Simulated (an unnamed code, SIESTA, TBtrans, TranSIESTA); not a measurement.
# Green-function transport: two Al(111) faces with their outer planes 3.9 Å apart

Which level of theory is enough for the transmission of two Al(111) faces with their outer planes 3.9 Å apart? The current runs along the third cell vector; the first and last atoms are layers of the leads.

Calculated with SIESTA 5.4.2, TranSIESTA 5.4.2, TBtrans 5.4.2 and the unnamed code; PBE, numerical atomic orbitals (DZP), PseudoDojo norm-conserving files converted to PSML; other levels are named step by step, in the first sound run; inputs show where later runs differ.

**1. The structure**

The cell holds 12 atoms: 12 Al. Its edges and angles: a = 2.857 Å, b = 2.857 Å, c = 29.557 Å, α = 90.0°, β = 90.0°, γ = 60.0°. Regions: left electrode layer, 3 atoms (3 Al); scattering region, 6 atoms (6 Al); right electrode layer, 3 atoms (3 Al). The structure's axis is c.

Structure file:

```
Al
1.0
     2.85671    0.00000    0.00000
     1.42836    2.47398    0.00000
     0.00000    0.00000   29.55745
Al
12
Direct
  0.00000 0.00000 0.03946
  0.33333 0.33333 0.11837
  0.66667 0.66667 0.19728
  0.00000 0.00000 0.27620
  0.33333 0.33333 0.35511
  0.66667 0.66667 0.43403
  0.00000 0.00000 0.56597
  0.33333 0.33333 0.64489
  0.66667 0.66667 0.72380
  0.00000 0.00000 0.80272
  0.33333 0.33333 0.88163
  0.66667 0.66667 0.96054
```

**2. Bulk run of the lead**

The half-infinite leads enter through self-energies, which come from the Hamiltonian of one bulk principal layer. This run also gives the lead's Fermi level, to which the junction is matched.

File ELEC.fdf:

```
SystemLabel ELEC
NumberOfAtoms 3
NumberOfSpecies 1
%block ChemicalSpeciesLabel
  1 13 Al
%endblock ChemicalSpeciesLabel
LatticeConstant 1.0 Ang
%block LatticeVectors
  2.856711 0.000000 0.000000
  1.428356 2.473985 0.000000
  0.000000 0.000000 6.997485
%endblock LatticeVectors
AtomicCoordinatesFormat Ang
%block AtomicCoordinatesAndAtomicSpecies
  0.000000 0.000000 1.166248 1
  1.428356 0.824662 3.498743 1
  2.856711 1.649323 5.831238 1
%endblock AtomicCoordinatesAndAtomicSpecies
XC.Functional GGA
XC.Authors PBE
PAO.BasisSize DZP
PAO.EnergyShift 0.01 Ry
PAO.SplitNorm 0.15
Mesh.Cutoff 250 Ry
ElectronicTemperature 300 K
Spin non-polarized
MaxSCFIterations 200
SCF.MustConverge true
SCF.DM.Tolerance 0.0001
SCF.H.Tolerance 0.001 eV
SCF.Mixer.Method Pulay
SCF.Mixer.Weight 0.05
SCF.Mixer.History 10
WriteMullikenPop 1
%block kgrid.MonkhorstPack
  10 0 0 0.0
  0 10 0 0.0
  0 0 14 0.0
%endblock kgrid.MonkhorstPack
Diag.ParallelOverK true
TS.HS.Save true
TS.DE.Save true
```

On the command line:

```bash
$ OMP_NUM_THREADS=1 mpirun -n 4 siesta ELEC.fdf > dzp.lead.out
```

Log:

```text
[set-up: chosen lines alone; mixer, timer, moment and ruler lines and repeats of a warning are left out throughout]
                           *  WELCOME TO SIESTA  *
reinit: Reading from file ELEC.fdf
reinit: System Label: ELEC
%block PAO.Basis                 # Define Basis set
# WARNING: This information might be incomplete!
Al                    2                    # Species label, number of l-shells
 n=3   0   2                         # n, l, Nzeta
   6.130      4.449
   1.000      1.000
 n=3   1   2 P   1                   # n, l, Nzeta, Polarization, NzetaPol
   7.969      5.883
   1.000      1.000
%endblock PAO.Basis
siesta: System type = bulk
initatomlists: Number of atoms, orbitals, and projectors:      3    39    54
redata: Spin configuration                          = none
redata: Mesh Cutoff                                 =   250.0000 Ry
redata: Max. number of SCF Iter                     =      200
Total number of electrons:     9.000000
siesta: k-grid: Number of k-points = 760
Attempting to read DM from file... Failed...
InitMesh: MESH = 24 x 24 x 72 = 41472
InitMesh: Mesh cutoff (required, used) =   250.000   260.094 Ry
[...]
iscf     Eharris(eV)        E_KS(eV)     FreeEng(eV)     dDmax    Ef(eV) dHmax(eV)
   scf:    1     -180.318969     -188.918706     -188.922115  1.649283 -4.521810  0.068800
   scf:    2     -188.919394     -188.919050     -188.922473  0.001821 -4.523601  0.065170
   scf:    3     -188.924782     -188.921995     -188.925636  0.031038 -4.556494  0.000703
   scf:    4     -188.922000     -188.921998     -188.925637  0.000237 -4.556341  0.000386
   scf:    5     -188.921997     -188.921998     -188.925637  0.000096 -4.556572  0.000046
SCF Convergence by DM+H criterion
max |DM_out - DM_in|         :     0.0000958311
max |H_out - H_in|      (eV) :     0.0000460933
SCF cycle converged after 5 iterations
[...]
siesta: E_KS(eV) =             -188.9220
[...]
Max    0.000001    constrained
[...]
siesta: Final energy (eV):
siesta:  Band Struct. =     -82.033677
siesta:       Kinetic =      69.323179
siesta:       Hartree =       0.282152
siesta:         Edftu =       0.000000
siesta:       Eso     =       0.000000
siesta:    Ext. field =       0.000000
siesta:         Exch. =     -75.419854
siesta:         Corr. =     -12.986042
siesta:     Bulk bias =       0.000000
siesta:   Exch.-corr. =     -88.405896
siesta:  Ion-electron =     -63.379743
siesta:       Ion-ion =    -106.741689
siesta:       Ekinion =       0.000000
siesta: D3 dispersion =       0.000000
siesta:         Total =    -188.921998
siesta:         Fermi =      -4.556572
[...]
WARNING: BASIS_ENTHALPY and BASIS_HARRIS_ENTHALPY files are deprecated. They will be removed in future releases.
[...]
Mulliken Atomic Populations:
Atom #   charge [q] valence [e]  Species
     1     0.000000    3.000000  Al
     2    -0.000000    3.000000  Al
     3    -0.000000    3.000000  Al
--------------------
 Total    -0.000000
[...]
Job completed
Job completed
```

Wall time 10 s (4 MPI ranks of Arm Neoverse V1, shared host); peak memory 0.67 GiB.

Numbers from this step:

| Quantity | Value |
| --- | --- |
| free energy | -188.9256 eV |
| Fermi energy | -4.557 eV |
| orbitals | 39 |
| largest coupling past the next principal layer | 1.08e-7 eV |

SIESTA lists orbital radii in bohr. The longest on the lead's atoms, 7.97 bohr, is 4.22 Å, so two such orbitals overlap up to 8.43 Å; the nearest atoms of layers two apart are 9.47 Å apart. The projectors of the pseudopotentials let the Hamiltonian reach a little farther than the overlap.

The open system couples each principal layer to its neighbours alone. The stored Hamiltonian's elements past the next layer are 1.1e-7 eV at most, small enough to leave out.

**3. The junction at zero bias, case PBE, DZP**

This step: PBE, numerical atomic orbitals (DZP), PseudoDojo norm-conserving files converted to PSML; open system by non-equilibrium Green functions (TranSIESTA 5.4.2).

Now the junction itself. A periodic cycle gives a start, then the density is found from Green functions with open boundaries, summed on a complex contour that starts below the deepest valence shell.

File DEV.fdf:

```
SystemLabel DEV
NumberOfAtoms 12
NumberOfSpecies 1
%block ChemicalSpeciesLabel
  1 13 Al
%endblock ChemicalSpeciesLabel
LatticeConstant 1.0 Ang
%block LatticeVectors
  2.856711 0.000000 0.000000
  1.428356 2.473985 0.000000
  0.000000 0.000000 29.557446
%endblock LatticeVectors
AtomicCoordinatesFormat Ang
%block AtomicCoordinatesAndAtomicSpecies
  0.000000 0.000000 1.166248 1
  1.428356 0.824662 3.498743 1
  2.856711 1.649323 5.831238 1
  0.000000 0.000000 8.163733 1
  1.428356 0.824662 10.496228 1
  2.856711 1.649323 12.828723 1
  0.000000 0.000000 16.728723 1
  1.428356 0.824662 19.061218 1
  2.856711 1.649323 21.393713 1
  0.000000 0.000000 23.726208 1
  1.428356 0.824662 26.058703 1
  2.856711 1.649323 28.391198 1
%endblock AtomicCoordinatesAndAtomicSpecies
XC.Functional GGA
XC.Authors PBE
PAO.BasisSize DZP
PAO.EnergyShift 0.01 Ry
PAO.SplitNorm 0.15
Mesh.Cutoff 250 Ry
ElectronicTemperature 300 K
Spin non-polarized
MaxSCFIterations 200
SCF.MustConverge true
SCF.DM.Tolerance 0.002
SCF.H.Tolerance 0.03 eV
TS.SCF.DM.Tolerance 0.0001
TS.SCF.H.Tolerance 2.205e-04 Ry
SCF.Mixer.Method Pulay
SCF.Mixer.Weight 0.05
SCF.Mixer.History 10
WriteMullikenPop 1
%block kgrid.MonkhorstPack
  10 0 0 0.0
  0 10 0 0.0
  0 0 2 0.0
%endblock kgrid.MonkhorstPack
%block TS.Elecs
  Left
  Right
%endblock TS.Elecs
%block TS.Elec.Left
  HS ELEC.TSHS
  DM-init bulk
  chemical-potential Left
  semi-inf-direction -A3
  electrode-position 1
  bulk true
  Eta 0.0001 eV
  Out-of-core true
  tbt.Out-of-core false
%endblock TS.Elec.Left
%block TS.Elec.Right
  HS ELEC.TSHS
  DM-init bulk
  chemical-potential Right
  semi-inf-direction +A3
  electrode-position end -1
  bulk true
  Eta 0.0001 eV
  Out-of-core true
  tbt.Out-of-core false
%endblock TS.Elec.Right
%block TS.ChemPots
  Left
  Right
%endblock TS.ChemPots
%block TS.ChemPot.Left
  mu V/2
  contour.eq
    begin
      C-Left
      T-Left
    end
%endblock TS.ChemPot.Left
%block TS.Contour.C-Left
  part circle
  from -30.0 eV + V/2 to -10 kT + V/2
  points 25
  method g-legendre
%endblock TS.Contour.C-Left
%block TS.Contour.T-Left
  part tail
  from prev to inf
  points 10
  method g-fermi
%endblock TS.Contour.T-Left
%block TS.ChemPot.Right
  mu -V/2
  contour.eq
    begin
      C-Right
      T-Right
    end
%endblock TS.ChemPot.Right
%block TS.Contour.C-Right
  part circle
  from -30.0 eV - V/2 to -10 kT - V/2
  points 25
  method g-legendre
%endblock TS.Contour.C-Right
%block TS.Contour.T-Right
  part tail
  from prev to inf
  points 10
  method g-fermi
%endblock TS.Contour.T-Right
TS.Elecs.Neglect.Principal true
TS.Contours.Eq.Pole 2.5 eV
%block TS.Contours.nEq
  neq
%endblock TS.Contours.nEq
%block TS.Contour.nEq.neq
  part line
  from -|V|/2 - 5 kT to |V|/2 + 5 kT
  delta 0.02 eV
  method mid-rule
%endblock TS.Contour.nEq.neq
Diag.ParallelOverK true
SaveElectrostaticPotential true
DM.UseSaveDM true
SolutionMethod transiesta
TS.Voltage 0 eV
TS.SCF.dQ.Converge false
TS.Contours.nEq.Eta 0.005 eV
```

On the command line:

```bash
$ OMP_NUM_THREADS=1 mpirun -n 4 siesta DEV.fdf > dzp.scf0.out
```

Log:

```text
[set-up: chosen lines alone; mixer, timer, moment and ruler lines and repeats of a warning are left out throughout]
                           *  WELCOME TO SIESTA  *
reinit: Reading from file DEV.fdf
reinit: System Label: DEV
# WARNING: This information might be incomplete!
siesta: System type = bulk
initatomlists: Number of atoms, orbitals, and projectors:     12   156   216
redata: Spin configuration                          = none
redata: Mesh Cutoff                                 =   250.0000 Ry
redata: Max. number of SCF Iter                     =      200
Total number of electrons:    36.000000
siesta: k-grid: Number of k-points = 116
Electrode: Left has very few k-points in the semi-infinite direction, at least 20 is recommended.
ts: Voltage                                         =    0.0000 Volts
ts: Electronic temperature                          =  300.000000 K
ts: Solution method                                 =    BTD
ts:           >> Electrodes <<
ts: >> Left
ts:   Semi-infinite direction for electrode         = negative wrt. E3
ts:   Chemical shift                                =    0.000000 eV
ts:   Electronic temperature                        =  300.000000 K
ts:   Bulk H, S in electrode region                 =    T
ts: >> Right
ts:   Semi-infinite direction for electrode         = positive wrt. E3
ts:   Chemical shift                                =    0.000000 eV
ts:   Electronic temperature                        =  300.000000 K
ts:   Bulk H, S in electrode region                 =    T
ts:            >> Residual contour <<
ts:    Number of poles                              =   16
ts:          >> Equilibrium contour <<
 Left principal cell is extending out with 384 elements:
    Atom 3 connects with atom 1
    Orbital 37 connects with orbital 11
    Hamiltonian value: |H(37,6368)|@R=2 =  0.108E-06 eV
    Overlap          :  S(37,6368)|@R=2 =   0.00
 Right principal cell is extending out with 384 elements:
    Atom 1 connects with atom 3
    Orbital 11 connects with orbital 37
    Hamiltonian value: |H(11,9826)|@R=-2 =  0.108E-06 eV
    Overlap          :  S(11,9826)|@R=-2 =   0.00
Attempting to read DM, EDM from TSDE file... Failed...
Attempting to read DM from file... Failed...
transiesta: Initialization run using siesta
InitMesh: MESH = 24 x 24 x 288 = 165888
InitMesh: Mesh cutoff (required, used) =   250.000   260.094 Ry
[...]
iscf     Eharris(eV)        E_KS(eV)     FreeEng(eV)     dDmax    Ef(eV) dHmax(eV)
   scf:    1     -721.569704     -754.538471     -754.551990  1.649201 -4.511984 10.177063
   scf:    2     -741.257444     -751.169566     -751.183893  0.018869 -4.714172 32.484502
   scf:    3     -755.769705     -755.030072     -755.043016  0.009691 -4.546014  2.709154
   scf:    4     -755.076731     -755.086362     -755.099502  0.002920 -4.546999  1.446196
   scf:    5     -755.134642     -755.119862     -755.133558  0.008145 -4.605674  0.280966
   scf:    6     -755.123017     -755.123871     -755.137965  0.004996 -4.627223  1.079835
   scf:    7     -754.805075     -755.032192     -755.047123  0.012178 -4.779003  5.119766
   scf:    8     -755.166938     -755.119654     -755.134699  0.003299 -4.780329  1.823484
   scf:    9     -755.127585     -755.123814     -755.138881  0.000693 -4.783255  1.521715
   scf:   10     -755.126746     -755.125630     -755.140919  0.007816 -4.843525  1.465604
   scf:   11     -755.124012     -755.124916     -755.140182  0.000356 -4.840450  1.485474
   scf:   12     -755.126317     -755.133237     -755.148528  0.001362 -4.847957  0.484456
   scf:   13     -755.134052     -755.134130     -755.149417  0.000334 -4.849338  0.024114
SCF Convergence by DM+H criterion
max |DM_out - DM_in|         :     0.0003337024
max |H_out - H_in|      (eV) :     0.0241144242
SCF cycle converged after 13 iterations
[...]
*  WELCOME TO TRANSIESTA  *
[...]
transiesta: Initializing bulk DM in electrodes.
[...]
transiesta: Charge distribution, target =     36.00000
Total charge                  [Q]  :     36.01027
Device                        [D]  :     17.04511
Left                          [E1] :     8.03303
Left                 / device [C1] :     0.96606
Right                         [E2] :     8.03303
Right                / device [C2] :     0.96606
Other                         [O]  :      0.96697
Excess charge                [dQ]  :  1.02701E-02
ts-q:         D        E1        C1        E2        C2         dQ
ts-q:    16.846     8.033     0.809     8.033     0.805 -0.507E+00
[...]
iscf     Eharris(eV)        E_KS(eV)     FreeEng(eV)     dDmax    Ef(eV) dHmax(eV)
ts-scf:    1     -932.156345     -940.982857     -940.982857  0.072119 -4.849338  6.698559
ts-q:    18.530     8.033     1.197     8.033     1.195  0.196E+01
ts-scf:    2     -912.593992     -941.151995     -941.151995  1.455801 -4.849338 34.202864
ts-q:    18.279     8.033     1.193     8.033     1.193  0.170E+01
ts-scf:    3     -962.331611     -953.503739     -953.503739  0.942603 -4.849338 21.121178
ts-q:    17.241     8.033     1.022     8.033     1.085  0.381E+00
ts-scf:    4     -941.841553     -950.577390     -950.577390  0.569919 -4.849338 10.122100
ts-q:    17.225     8.033     1.054     8.033     1.051  0.363E+00
ts-scf:    5     -950.676730     -950.816409     -950.816409  0.024806 -4.849338  4.726930
ts-q:    17.080     8.033     0.983     8.033     0.979  0.752E-01
ts-scf:    6     -945.317445     -948.299612     -948.299612  0.034902 -4.849338  1.200101
ts-q:    17.056     8.033     0.955     8.033     0.944 -0.113E-01
ts-scf:    7     -946.247550     -947.300867     -947.300867  0.013427 -4.849338  0.854524
ts-q:    17.047     8.033     0.989     8.033     0.988  0.565E-01
ts-scf:    8     -949.043244     -948.179531     -948.179531  0.015113 -4.849338  0.771321
ts-q:    17.043     8.033     0.977     8.033     0.978  0.315E-01
ts-scf:    9     -947.577546     -947.884519     -947.884519  0.004166 -4.849338  0.441961
ts-q:    17.032     8.033     0.977     8.033     0.977  0.189E-01
ts-scf:   10     -947.624991     -947.757519     -947.757519  0.001740 -4.849338  0.300441
ts-q:    17.020     8.033     0.978     8.033     0.982  0.120E-01
ts-scf:   11     -947.649827     -947.705712     -947.705712  0.001660 -4.849338  0.430270
ts-q:    17.023     8.033     0.976     8.033     0.976  0.787E-02
ts-scf:   12     -947.590781     -947.649724     -947.649724  0.002408 -4.849338  0.287682
ts-q:    17.023     8.033     0.972     8.033     0.971 -0.145E-02
ts-scf:   13     -947.407507     -947.530731     -947.530731  0.001669 -4.849338  0.156999
ts-q:    17.017     8.033     0.962     8.033     0.964 -0.238E-01
ts-scf:   14     -946.974088     -947.258422     -947.258422  0.003759 -4.849338  0.418687
ts-q:    17.032     8.033     0.969     8.033     0.969  0.312E-02
ts-scf:   15     -947.859492     -947.556857     -947.556857  0.004263 -4.849338  0.051388
ts-q:    17.030     8.033     0.967     8.033     0.968 -0.229E-02
ts-scf:   16     -947.434319     -947.496543     -947.496543  0.000808 -4.849338  0.032987
ts-q:    17.031     8.033     0.968     8.033     0.968 -0.341E-03
ts-scf:   17     -947.541697     -947.518820     -947.518820  0.000255 -4.849338  0.004100
ts-q:    17.031     8.033     0.968     8.033     0.968 -0.333E-03
ts-scf:   18     -947.519847     -947.519332     -947.519332  0.000088 -4.849338  0.002418
SCF Convergence by DM+H criterion
max |DM_out - DM_in|         :     0.0000877609
max |H_out - H_in|      (eV) :     0.0024175170
     Q(TS) - Q(dev)          :    -0.0003325404
SCF cycle converged after 18 iterations
[...]
siesta: E_KS(eV) =             -755.1026
[...]
Max    0.346012    constrained
[...]
Max    0.346012    constrained
[...]
transiesta: Charge distribution, target =     36.00000
Total charge                  [Q]  :     35.99967
Device                        [D]  :     17.03074
Left                          [E1] :     8.03303
Left                 / device [C1] :     0.96794
Right                         [E2] :     8.03303
Right                / device [C2] :     0.96796
Other                         [O]  :      0.96697
Excess charge                [dQ]  : -3.32540E-04
[...]
siesta: Final energy (eV):
siesta:  Band Struct. =    -334.940023
siesta:       Kinetic =     273.747826
siesta:       Hartree =      98.441128
siesta:         Edftu =       0.000000
siesta:       Eso     =       0.000000
siesta:    Ext. field =       0.000000
siesta:         Exch. =    -300.130585
siesta:         Corr. =     -51.372303
siesta:     Bulk bias =       0.000000
siesta:   Exch.-corr. =    -351.502888
siesta:  Ion-electron =    -454.205577
siesta:       Ion-ion =    -321.583096
siesta:       Ekinion =       0.000000
siesta: D3 dispersion =       0.000000
siesta:         Total =    -755.102607
ts:         E-dN  =       0.000000
ts:     Band Stru =    -176.132099
ts:       Kinetic =     140.873124
ts:      Ion-elec =    -513.747600
ts:         Total =    -947.519332
siesta:         Fermi =      -4.849338
siesta: Atomic forces (eV/Ang):
siesta:      1   -0.000001   -0.000005    0.001536
siesta:      2   -0.000001   -0.000000   -0.012976
siesta:      3    0.000000   -0.000001   -0.204433
siesta:      4    0.000000    0.000001    0.024137
siesta:      5   -0.000000   -0.000000   -0.040544
siesta:      6    0.000001    0.000001    0.345382
siesta:      7   -0.000000   -0.000000   -0.346012
siesta:      8   -0.000001   -0.000001    0.039981
siesta:      9    0.000000    0.000001   -0.024428
siesta:     10    0.000000   -0.000001    0.204621
siesta:     11   -0.000001   -0.000000    0.013595
siesta:     12   -0.000003   -0.000001   -0.000861
siesta: ----------------------------------------
siesta:    Tot   -0.000004   -0.000006   -0.000000
[...]
WARNING: BASIS_ENTHALPY and BASIS_HARRIS_ENTHALPY files are deprecated. They will be removed in future releases.
[...]
Mulliken Atomic Populations:
Atom #   charge [q] valence [e]  Species
     1     0.000003    2.999997  Al
     2     0.000284    2.999716  Al
     3    -0.000770    3.000770  Al
     4     0.023144    2.976856  Al
     5     0.026585    2.973415  Al
     6    -0.049064    3.049064  Al
     7    -0.049063    3.049063  Al
     8     0.026583    2.973417  Al
     9     0.023124    2.976876  Al
    10    -0.000779    3.000779  Al
    11     0.000283    2.999717  Al
    12     0.000002    2.999998  Al
--------------------
 Total     0.000333
[...]
Job completed
Job completed
```

Elapsed: 93 s, on 4 MPI ranks; peak memory 0.95 GiB.

Numbers from this step:

* orbitals: 156
* excess charge of the open region: -3.33e-4 e

The open region is not held to a fixed charge; it ends 3.3e-4 electron under neutrality, which is small.

(Part 1 of 4 ends here.)

[Logs are printed without paths, hosts, clocks, repeated set-up lines and the standing remarks that a program may print on its own settings, such as how far it seeks lower states.]

[Hosts, paths, dates, database ids (printed as entryN), source tags and the programs' standing remarks are cut or masked in the printed files.]

[The hand estimate by Mott's formula is printed only where it lies within 25 % of the full integral.]
